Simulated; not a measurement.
# SnSe2/SnSe2 (1T multilayer): a band-gap study from PBE to G0W0 at the band limit

The study climbs from cheap functionals to G0W0 on SnSe2/SnSe2 (1T multilayer) and then asks what each convergence step is worth.

Method: density functionals, hybrids, G0W0, plane waves, PAW.

### Step 1. Set-up

The cell holds 6 atoms: 2 Sn and 4 Se. Cell: a = 3.870 Å, b = 3.870 Å, c = 46.000 Å, α = 90.0°, β = 90.0°, γ = 120.0°. It derives from Se2Sn1. Regions: layer 1 (SnSe2), 3 atoms (1 Sn and 2 Se); layer 2 (SnSe2), 3 atoms (1 Sn and 2 Se). Vacuum lies along c.

The start is a generated structure, not a measured one. At the settings of the band run the largest force is still 0.10 eV/Å. The Coulomb interaction is cut off across the vacuum.

### Step 2. Relaxing the structure

A relaxation at this level of theory: leftover forces would pass straight into the levels.

This step: DFT, PBE-D3(BJ), plane waves, PAW; PAW set soft_1.

input.yaml

```yaml
crystal:
  lattice:
    - [3.87, 0.0, 0.0]
    - [-1.935, 3.3515183126, 0.0]
    - [0.0, 0.0, 46.0]
  atoms:
    - { symbol: Sn, position: [0.0, 0.0, 0.4319565218] }
    - { symbol: Se, position: [0.3333333333, 0.6666666667, 0.4663043478] }
    - { symbol: Se, position: [0.6666666667, 0.3333333333, 0.3976086956] }
    - { symbol: Sn, position: [0.0, 0.0, 0.5680434782] }
    - { symbol: Se, position: [0.3333333333, 0.6666666667, 0.6023913044] }
    - { symbol: Se, position: [0.6666666667, 0.3333333333, 0.5336956522] }
  periodic: [true, true, false]
kpoints:
  mp_grid: { grid: [6, 6, 1] }
hamiltonian:
  xc: pbe
  dispersion: d3bj
  pseudopotentials: { kind: paw, paw: { folder: soft_1 } }
scf:
  occupations: { method: fermi_dirac, width: 0.02 }
relax:
  f_tol: 0.01
  max_steps: 100
  cell: {}
```

Launch:

```sh
$ dft run input.yaml --threads 3 --pin off --max-ram 92160MiB --backend cuda --events-out ev --progress --plain --runs-dir out --devices 1 --max-vram 13GiB
```

Numbers of over 12 decimals in the logs are rounded to 6 here.

Log:

```text
GPUs: using 1 of 1 available (devices: 1).
Engine: dft, x86_64-unknown-linux-gnu
Pseudopotentials: kind: paw
Pseudopotential: Sn, paw, valence charge 14, recommended cutoff 420 eV (normal), soft_1/Sn.paw
Pseudopotential: Se, paw, valence charge 16, recommended cutoff 420 eV (normal), soft_1/Se.paw
Functional definition: PBE
  parameter kappa = 0.804
  parameter beta = 0.066725
  exchange = pbe_x(kappa = kappa, mu = beta*pi^2/3)
  correlation = pbe_c(beta = beta)
device memory: the entry about to start is reckoned to put 4.9 GiB on a device that reports 45.7 GiB free (of which the cap on the GPU budget leaves the run 13.0 GiB)
GPU FFT provider: cuFFT
GPU libraries: cuBLAS 13.8.2, cuFFT 12.4.0, cuSOLVER 12.3.4
Crystal: 6 atoms, lattice volume = 596.637 Å³
Basis set: ecut = 420 eV, 11769 PW (Γ), exchange–correlation on 54×54×640 points (8 copies of the dense FFT grid, shifted against one another)
Bands: 56, of which v1, the nominal top of the filled ones, is band 46 counted from 1 (45 counted from 0)
Symmetry: 12 space group operations
Space group: P-3m1 (ITA 164), of the structure as read, at distance tolerance 8.4e-5 Å
k-points: 7 of 36
Non-local potential: Sn, projectors of the file, l = 0: 2, l = 1: 2, l = 2: 2, l = 3: 1
Non-local potential: Se, projectors of the file, l = 0: 2, l = 1: 2, l = 2: 3, l = 3: 1
PAW form: soft (Blöchl's): semilocal exchange-correlation on the pseudo side does not see the compensation charge
PAW one-centre angular grid: Sn, 590 points (default); XC on 64 Gauss nodes
PAW one-centre angular grid: Se, 590 points (default); XC on 64 Gauss nodes
Initial density: superposition of atomic densities (neutral atoms: chi_scale 0, normalization atom)
Initial wavefunctions: pseudopotential atomic-orbital guess
GPU buffer pool allocated for 233280 grid points (all kernels)
GPU transforms: local potential and band sums: pruned to the plane-wave sphere, on 25×25×320
Functional: x = pbe(κ = 0.804, μ = 0.219515), c = pbe(β = 0.066725)
iter 1 solved again at ethr=2.28e-3 eV; its pass at ethr=3.10e-3 eV (dr2=2.10e0 eV) is discarded
SCF iter   1: F=—  HF=-33929.254466 eV  |F-HF|=—  |Δ(HF+E_count)|=         —  Δρ=1.52e-2  dr2=2.10e0  ethr=2.28e-3  ⟨swp⟩=1.3  Hψ=2631  notcnv=0
preconditioner: auto → Resta (q_TF=auto, 1.998 Å⁻¹)  ε∞=1.5  [insulator: Δε(μ)=1.041 eV  Ē_g=15.566 eV  σ=0.020 eV  W_gap=1.00  n_scr=94 (ndim 8)  ℏωp=11.0 eV  f_vac=0.717  D(μ)=0.00/eV (n_scr^D=0)  ε∞_Penn≈1.5  vacuum switching on, ρ_ref=1.8e-2 e/Å³]
SCF iter   2: F=—  HF=-33928.728064 eV  |F-HF|=—  |Δ(HF+E_count)|=   5.26e-1  Δρ=6.63e-3  dr2=2.83e-1  ethr=2.28e-3  ⟨swp⟩=4.0  Hψ=746  notcnv=0
[...]
basis re-selected at this cell: Δ(F+E_penalty+E_count) = +1.593e-4 eV, ΔP = +0.000 N/m vs the last step (what re-selecting the basis moved, of the pressure what is left beyond the Pulay correction that the steps carried, after the strain that the cell walked since its last selection, with what the two solves' SCF thresholds leave and, on support functions, any second-order correction that the steps lacked; it is no m [...]
SCF converged after 7 iterations
Free energy (F): -33928.721061 eV
Harris-Foulkes:  -33928.721061 eV  (|F-HF|=2.84e-10)
Internal energy: -33928.721061 eV  (E = F + TS)
E sigma→0 (E₀):  -33928.721061 eV
Fermi energy:    -5.602332 eV
--- Per-component energies (eV) ---
  E_band       = -3000.918153
  E_kinetic    = 778.945078
  E_local      = -474841.890994  (includes V_loc(G=0)·N_el)
  E_nonlocal   = -1127.213824
  E_hartree    = 237057.765317
  E_xc         = -590.542993
  E_vxc        = -520.181921  (∫ρ·V_xc dr)
  E_paw        = -17263.448980  (= ΣΔE_a)
  E_vpaw       = -1406.106044  (= ΣTr[D̂ρ^β])
  E_aug_tail   = -0.000925  (compensation charges beyond the density's cutoff)
  E_ewald      = 222059.504263
  E_disp       = -1.838003  (pairwise vdW)
  E_smearing   = -0.000000  (= −TS)
  E_closure    = 0.000000  (closes the sum)
  Σ components = -33928.721061   (vs F -33928.721061, Δ=0.00e0)
--- Forces (eV/Å), atoms counted from 1 ---
  atom   1  Sn    -0.00000000    -0.00000000    -0.00084161
  atom   2  Se     0.00000000    -0.00000000    -0.00088848
  atom   3  Se    -0.00000000     0.00000000     0.00028408
  atom   4  Sn     0.00000000     0.00000000     0.00084161
  atom   5  Se     0.00000000    -0.00000000    -0.00028408
  atom   6  Se    -0.00000000     0.00000000     0.00088848
  max |Σ_I F_I| component: 0.00e0 eV/Å
--- 2D stress c σ (N/m, compression-positive) ---
       -0.037478      -0.000000       0.000000
       -0.000000      -0.037478       0.000000
        0.000000       0.000000      -0.000000
  P = ½ c Tr σ = -0.0375 N/m
--- Band table (eV; the first three rows and the last of 7) ---
  k-point 0: bands = [... 42 lower, -6.1673, -6.1673, -6.0454, -6.0454, -4.6883, -3.7971, -2.9252, -2.8128, ... 6 higher]
  k-point 1: bands = [... 42 lower, -7.0866, -6.2046, -6.1463, -5.9430, -3.9455, -3.6412, -2.2195, -1.8520, ... 6 higher]
  k-point 2: bands = [... 42 lower, -6.9739, -6.4545, -6.3969, -6.1033, -4.8551, -4.4767, -1.9290, -1.6811, ... 6 higher]
  k-point 6: bands = [... 42 lower, -7.2704, -7.2704, -6.4694, -6.4694, -4.6052, -3.8527, -1.1437, -1.1437, ... 6 higher]
  the weakly bound empty levels are not read free of the cell's end (no_gap_told)
--- Relaxed structure (4 steps of the walk, 4 accepted, 1 SCFs on fresh bases) ---
  F+E_penalty+E_count = -33928.72106148 eV   max|allowed force component| = 8.885e-4 eV/Å   (the final SCF, on the basis selected at the relaxed cell)
  cell:  # Å, volume = 587.2163 Å³
    - [3.839324, 0, 0]
    - [-1.919662, 3.324953, 0]
    - [0, 0, 46.0]
  atoms:
    - { symbol: Sn, position: [-1.3875962985807044e-18, 0, 0.435111] }
    - { symbol: Se, position: [0.333333, 0.666667, 0.469758] }
    - { symbol: Se, position: [0.666667, 0.333333, 0.400475] }
    - { symbol: Sn, position: [1.3875962985807044e-18, 0, 0.564889] }
    - { symbol: Se, position: [0.333333, 0.666667, 0.599525] }
    - { symbol: Se, position: [0.666667, 0.333333, 0.530242] }
```

Wall time 21 s (1 × NVIDIA H100 80GB HBM3 (shared by 6 runs) with 3 threads of AMD EPYC 7R13 (Zen 3), shared host); peak memory 1.1 GiB; 20 s of CPU time.

Relaxation path:

| step | energy less that of the first step (eV) | largest force component (eV/Å) | volume (Å³) |
| --- | --- | --- | --- |
| 1 | 0.0000 | 0.1038 | 596.64 |
| 2 | -0.0018 | 0.3283 | 579.29 |
| 3 | -0.0268 | 0.0211 | 587.05 |
| 4 | -0.0276 | 0.0009 | 587.22 |
| 5* | -0.0274 | 0.0009 | 587.22 |

Relaxation steps marked * repeat the geometry before them on a plane-wave basis chosen anew for their cell, so energy and pressure can jump there.

The run keeps the 12 symmetry operations that it works with, so distortions that break them were not tested.

| cell as run | before | after | change |
| --- | --- | --- | --- |
| a (Å) | 3.870 | 3.839 | -0.8 % |
| b (Å) | 3.870 | 3.839 | -0.8 % |

The atoms that moved most (Å, along periodic axes as changes of fractional coordinates times the final cell, across vacuum about the mean position):

| atom | dx | dy | dz | length |
| --- | --- | --- | --- | --- |
| Se2 | 0.000 | 0.000 | 0.159 | 0.159 |
| Se6 | 0.000 | 0.000 | -0.159 | 0.159 |
| Sn4 | 0.000 | 0.000 | -0.145 | 0.145 |
| Sn1 | 0.000 | 0.000 | 0.145 | 0.145 |
| Se3 | 0.000 | 0.000 | 0.132 | 0.132 |
| Se5 | 0.000 | 0.000 | -0.132 | 0.132 |

The relaxed structure:

```xyz
6
Lattice="3.8393 0.0000 0.0000 -1.9197 3.3250 0.0000 0.0000 0.0000 46.0000" Properties=species:S:1:pos:R:3
Sn    0.0000    0.0000   20.0151
Se    0.0000    2.2166   21.6089
Se    1.9197    1.1083   18.4218
Sn    0.0000    0.0000   25.9849
Se    0.0000    2.2166   27.5782
Se    1.9197    1.1083   24.3911
```

### Step 3. PBE bands

The cheap functional maps the bands first; the places of the edges decide which points the dearer methods must see.

This step: DFT, PBE, plane waves, PAW; PAW set soft_1.

The cell differs from the one that the last finished run ended in (c 46.000 → 41.500 Å).

input.yaml

```yaml
crystal:
  lattice:
    - [3.8393244952, 0.0, 0.0]
    - [-1.9196622476, 3.3249525462, 0.0]
    - [0.0, 0.0, 41.5]
  atoms:
    - { symbol: Sn, position: [0.0, 0.0, 0.4280748414] }
    - { symbol: Se, position: [0.3333333333, 0.6666666667, 0.4664791567] }
    - { symbol: Se, position: [0.6666666667, 0.3333333333, 0.3896829254] }
    - { symbol: Sn, position: [0.0, 0.0, 0.5719251586] }
    - { symbol: Se, position: [0.3333333333, 0.6666666667, 0.6103170746] }
    - { symbol: Se, position: [0.6666666667, 0.3333333333, 0.5335208433] }
  periodic: [true, true, false]
kpoints:
  mp_grid: { grid: [6, 6, 1] }
  band_path:
    path:
      - [0, 0, 0]
      - [0.5, 0, 0]
      - [0.3333333333333, 0.3333333333333, 0]
      - [0, 0, 0]
    npoints: 10
hamiltonian:
  xc: pbe
  pseudopotentials: { kind: paw, paw: { folder: soft_1 } }
scf:
  occupations: { method: fermi_dirac, width: 0.02 }
  n_extra_bands: 6
output:
  eigenvalues: true
  forces: true
  stress: true
  write_density: true
  write_potential: true
  elf: true
  volumetric_format: npy
```

Log:

```text
[...]
GPUs: using 1 of 1 available (devices: 1).
[...]
GPU FFT provider: cuFFT
GPU libraries: cuBLAS 13.8.2, cuFFT 12.4.0, cuSOLVER 12.3.4
Crystal: 6 atoms, lattice volume = 529.771 Å³
Basis set: ecut = 420 eV, 10339 PW (Γ), exchange–correlation on 54×54×576 points (8 copies of the dense FFT grid, shifted against one another)
Bands: 52, of which v1, the nominal top of the filled ones, is band 46 counted from 1 (45 counted from 0)
Symmetry: 12 space group operations
[...]
k-points: 7 of 36
[...]
GPU buffer pool allocated for 209952 grid points (all kernels)
[...]
SCF iter  10: F=-33926.883062 eV  HF=-33926.883062 eV  |F-HF|=2.56e-8  |Δ(HF+E_count)|=   5.96e-8  Δρ=1.82e-6  dr2=3.54e-8  ethr=1.09e-10  ⟨swp⟩=23.7  Hψ=3918  notcnv=0
SCF 1 converged in 10 iterations: F = -33926.883062 eV  dr2 = 3.54e-8
[...]
NSCF: frozen V_eff on 31 k-points
SCF converged after 10 iterations
Free energy (F): -33926.883062 eV
[...]
Internal energy: -33926.883062 eV  (E = F + TS)
E sigma→0 (E₀):  -33926.883062 eV
Fermi energy:    -5.602398 eV
[...]
--- Forces (eV/Å), atoms counted from 1 ---
  atom   1  Sn    -0.00000000     0.00000000    -0.06810593
  atom   2  Se    -0.00000000     0.00000000    -0.02496534
  atom   3  Se     0.00000000    -0.00000000    -0.09594043
  atom   4  Sn    -0.00000000    -0.00000000     0.06810593
  atom   5  Se     0.00000000     0.00000000     0.09594043
  atom   6  Se    -0.00000000    -0.00000000     0.02496534
  max |Σ_I F_I| component: 6.94e-18 eV/Å
--- 2D stress c σ (N/m, compression-positive) ---
        2.366895      -0.000000       0.000000
        0.000000       2.366895       0.000000
        0.000000       0.000000       0.000000
  P = ½ c Tr σ = 2.3669 N/m
--- Band table (eV; the first three rows and the last of 7) ---
  k-point 0: bands = [... 42 lower, -6.1674, -6.1674, -6.0454, -6.0454, -4.6884, -3.7971, -2.9253, -2.8128, ... 2 higher]
  k-point 1: bands = [... 42 lower, -7.0867, -6.2046, -6.1463, -5.9430, -3.9456, -3.6412, -2.2195, -1.8520, ... 2 higher]
  k-point 2: bands = [... 42 lower, -6.9739, -6.4546, -6.3970, -6.1034, -4.8551, -4.4768, -1.9291, -1.6812, ... 2 higher]
  k-point 6: bands = [... 42 lower, -7.2705, -7.2705, -6.4694, -6.4694, -4.6053, -3.8528, -1.1438, -1.1438, ... 2 higher]
```

The job ended after 12 s (1 × NVIDIA H100 80GB HBM3 (shared by 6 runs) with 3 threads; peak memory 1.1 GiB).

Reading the cycles: dr2 is the Hartree energy of the density residual (eV), the measure of convergence; HF is the Harris–Foulkes estimate of the energy, which meets the free energy F at convergence.

This step gave:

```yaml
filled_bands: 46
gap: 0.6642 eV
valence_top_at: k = (0.150, 0.000, 0.000)
conduction_bottom_at: M
least_direct_gap: 0.9350 eV
cell_height: 41.5 Å
thickness_between_outer_atoms: 9.156 Å
ionisation_potential_top_face: 5.940 eV
electron_affinity_top_face: 5.276 eV
```

The gap is indirect, with the least direct gap 0.27 eV higher.

The electronic bands at the labelled points (eV, zero at the top of the highest nominally filled band):

| point | band 43 | band 44 | band 45 | band 46 | band 47 | band 48 | band 49 | band 50 |
| --- | --- | --- | --- | --- | --- | --- | --- | --- |
| Γ | -0.23 | -0.23 | -0.11 | -0.11 | 1.25 | 2.14 | 3.01 | 3.13 |
| halfway | -1.19 | -0.32 | -0.32 | -0.07 | 1.52 | 1.99 | 3.93 | 4.32 |
| M | -1.10 | -0.70 | -0.59 | -0.27 | 0.66 | 1.01 | 3.87 | 4.15 |
| halfway | -1.18 | -1.15 | -0.71 | -0.45 | 1.44 | 1.57 | 4.70 | 4.93 |
| K | -1.33 | -1.33 | -0.53 | -0.53 | 1.33 | 2.09 | 4.80 | 4.80 |
| halfway | -1.12 | -0.98 | -0.63 | -0.11 | 2.05 | 2.08 | 4.55 | 4.66 |
| Γ | -0.23 | -0.23 | -0.11 | -0.11 | 1.25 | 2.14 | 3.01 | 3.13 |

Electrostatic potential energy in the ca plane at fractional y = 0.000, with atoms of Sn within 0.2 Å of it. With pseudopotentials it is smooth inside the atoms' cores, unlike the true potential.

Ten even steps from '0' (-33 eV) to '9' (0 eV), each cell a mean:
```
99999999999999999999861386048999999987218712
99999999999999999999874000268999999998510015
99999999999999999999887645688899999988764467
99999999999999999998888888888889999888888888
99999999999999999987778888887789998877888888
99999999999999999988788888887789999877888888
99999999999999999998888777788899999888877778
99999999999999999999886211478999999998731137
99999999999999999999872042058999999997303303
99999999999999999999860498037999999987139921
```
Columns run along c (16.0 Å, from fractional 0.22 to 0.60 of the cell; values clipped at the 3rd and 97th percentile), rows up along a (3.8 Å). Atoms in or near the plane, at fractional coordinates: Sn at (0.43, 0.00), Sn at (0.57, 0.00).

Valence density in the ca plane at fractional y = 0.000, with atoms of Sn within 0.2 Å of it. It is the smooth field of the valence electrons, not physical close to the nuclei.

Ten steps, logarithmic in the rise over the least value, from '0' (0 e/Å³) to '9' (11 e/Å³), each cell a mean:
```
00000000000000000000125899631100000012479973
00000000000000000001123566421100000012256642
00000000000000000011222233222110001122223322
00000000000000000012222211222221011222221122
00000000000000000122322111222221111222211112
00000000000000000112222111222221111222211112
00000000000000000012222222222211001122222222
00000000000000000001122344321110000112234432
00000000000000000000124787531100000012368863
00000000000000000000125899731000000012489984
```
Columns run along c (16.0 Å, from fractional 0.22 to 0.60 of the cell), rows up along a (3.8 Å). Atoms in or near the plane, at fractional coordinates: Sn at (0.43, 0.00), Sn at (0.57, 0.00).

### Step 4. PBE+SOC

Spin-orbit coupling can split or shift the edges; a non-collinear run measures by how much.

This step: DFT, PBE with spin-orbit coupling, plane waves, PAW; PAW set soft_1.

input.yaml: that of step 3 with these lines changed.

```diff
@@ -17,13 +17,16 @@
     path:
-      - [0, 0, 0]
-      - [0.5, 0, 0]
-      - [0.3333333333333, 0.3333333333333, 0]
-      - [0, 0, 0]
-    npoints: 10
+      - [0.0, 0.0, 0.0]
+      - [0.5, 0.0, 0.0]
+      - [0.3333333333, 0.3333333333, 0.0]
+      - [0.15, 0.0, 0.0]
+    npoints: 1
 hamiltonian:
   xc: pbe
-  pseudopotentials: { kind: paw, paw: { folder: soft_1 } }
+  pseudopotentials: { kind: paw_fr, paw: { folder: soft_1 } }
 scf:
   occupations: { method: fermi_dirac, width: 0.02 }
-  n_extra_bands: 6
+  n_extra_bands: 12
+magnetization:
+  noncollinear: true
+  spin_orbit: true
 output:
@@ -32,5 +35 @@
   stress: true
-  write_density: true
-  write_potential: true
-  elf: true
-  volumetric_format: npy
```

Log:

```text
[...]
GPUs: using 1 of 1 available (devices: 1).
[...]
non-collinear run that drives no moment, with spin-orbit: no starting moment large enough to seed its density (crystal.atoms[].spin), no starting occupations that ask for one, no magnetisation constraint and no magnetic field, so the semilocal B_xc is pinned to zero
[...]
k-point 1: bands = [... 88 lower, -6.1283, -6.1283, -5.9054, -5.9054, -3.9412, -3.9412, -3.6338, -3.6338, ... 8 higher]
  k-point 2: bands = [... 88 lower, -6.3644, -6.3644, -6.0736, -6.0736, -4.8424, -4.8424, -4.4657, -4.4657, ... 8 higher]
  k-point 6: bands = [... 88 lower, -6.5090, -6.5090, -6.4266, -6.4266, -4.5984, -4.5984, -3.8461, -3.8461, ... 8 higher]
[key lines of the parts left out:]
SCF converged after 10 iterations
Magnetization: |M| = 0.0000 μB,  M = (+0.0000, +0.0000, +0.0000) μB
Free energy (F): -33931.829095 eV
Fermi energy:    -5.573070 eV
P = ½ c Tr σ = 2.4208 N/m
```

Run time: 10 s. Hardware: 1 × NVIDIA H100 80GB HBM3 (shared by 6 runs) with 3 threads; peak memory 1.3 GiB; 13 s of CPU time.

Numbers from this step:

| Quantity | Value |
| --- | --- |
| gap | 0.6474 eV |
| valence top at | k = (0.150, 0.000, 0.000) |
| conduction bottom at | M |
| least direct gap | 0.9423 eV |
| ionisation potential (top face) | 5.905 eV |
| electron affinity (top face) | 5.257 eV |

The gap stands −0.02 eV against PBE.

### Step 5. HSE06

HSE06 mixes in a quarter of exact exchange at short range. Exchange couples all pairs of k points, which makes a full band path dear, so levels are read on the mesh and at chosen points.

This step: DFT, HSE06, plane waves, PAW; PAW set soft_1.

input.yaml, the sections that differ from step 4:

```yaml
hamiltonian:
  xc: hse06
  pseudopotentials: { kind: paw, paw: { folder: soft_1 } }
scf:
  occupations: { method: fixed }
  n_extra_bands: 6
output:
  eigenvalues: true
  write_density: true
  write_potential: true
  elf: true
  volumetric_format: npy
# crystal, kpoints: as in step 4
# magnetization: removed
```

Log:

```text
[...]
GPUs: using 1 of 1 available (devices: 1).
[...]
davidson cushion auto → on  (no smearing: the cushion is to keep the highest requested band from converging to the state above it; pin scf.eigensolver.cushion to override)
[...]
GPU FFT provider: cuFFT
GPU libraries: cuBLAS 13.8.2, cuFFT 12.4.0, cuSOLVER 12.3.4
Crystal: 6 atoms, lattice volume = 529.771 Å³
Basis set: ecut = 420 eV, 10339 PW (Γ)
[...]
k-point 0: bands = [... 42 lower, -6.7216, -6.7216, -6.5875, -6.5875, -4.5031, -3.5913, -2.6620, -2.5556, ... 2 higher]
  k-point 1: bands = [... 42 lower, -7.7446, -6.7805, -6.6983, -6.4775, -3.7502, -3.4139, -1.9222, -1.5327, ... 2 higher]
  k-point 2: bands = [... 42 lower, -7.6375, -7.0419, -6.9731, -6.6545, -4.7461, -4.3298, -1.6125, -1.3796, ... 2 higher]
  k-point 6: bands = [... 42 lower, -7.9448, -7.9448, -7.0712, -7.0712, -4.4572, -3.6191, -0.7908, -0.7908, ... 2 higher]
  the weakly bound empty levels are not read free of the cell's end (exact_exchange)
[key lines of the parts left out:]
Free energy (F): -33941.105770 eV
Fermi energy:    -6.477547 eV
```

Wall time 47 s (1 × NVIDIA H100 80GB HBM3 (shared by 6 runs) with 3 threads); peak memory 1.7 GiB; 72 s of CPU time.

This step gave:

```
gap                             : 1.290 eV
valence top at                  : k = (0.150, 0.000, 0.000)
conduction bottom at            : M
least direct gap                : 1.590 eV
ionisation potential (top face) : 6.474 eV
electron affinity (top face)    : 5.184 eV
```

The gap stands +0.63 eV against PBE.

(Part 1 of 2 ends here.)

[Paths, hosts, dates, memory and timing lines, banners, echoed tables and standing remarks are left out of the program output.]

[Logs are printed without paths, hosts, clocks, repeated set-up lines and the standing remarks that a program may print on its own settings, such as how far it seeks lower states.]

[Runs of the session that timed out or met a known fault of the program may be left out.]

[Cells called generated may have been cut or substituted from an entry of the Crystallography Open Database or the Materials Project.]

[Hosts, paths, dates, database ids (printed as entryN), source tags and the programs' standing remarks are cut or masked in the printed files.]
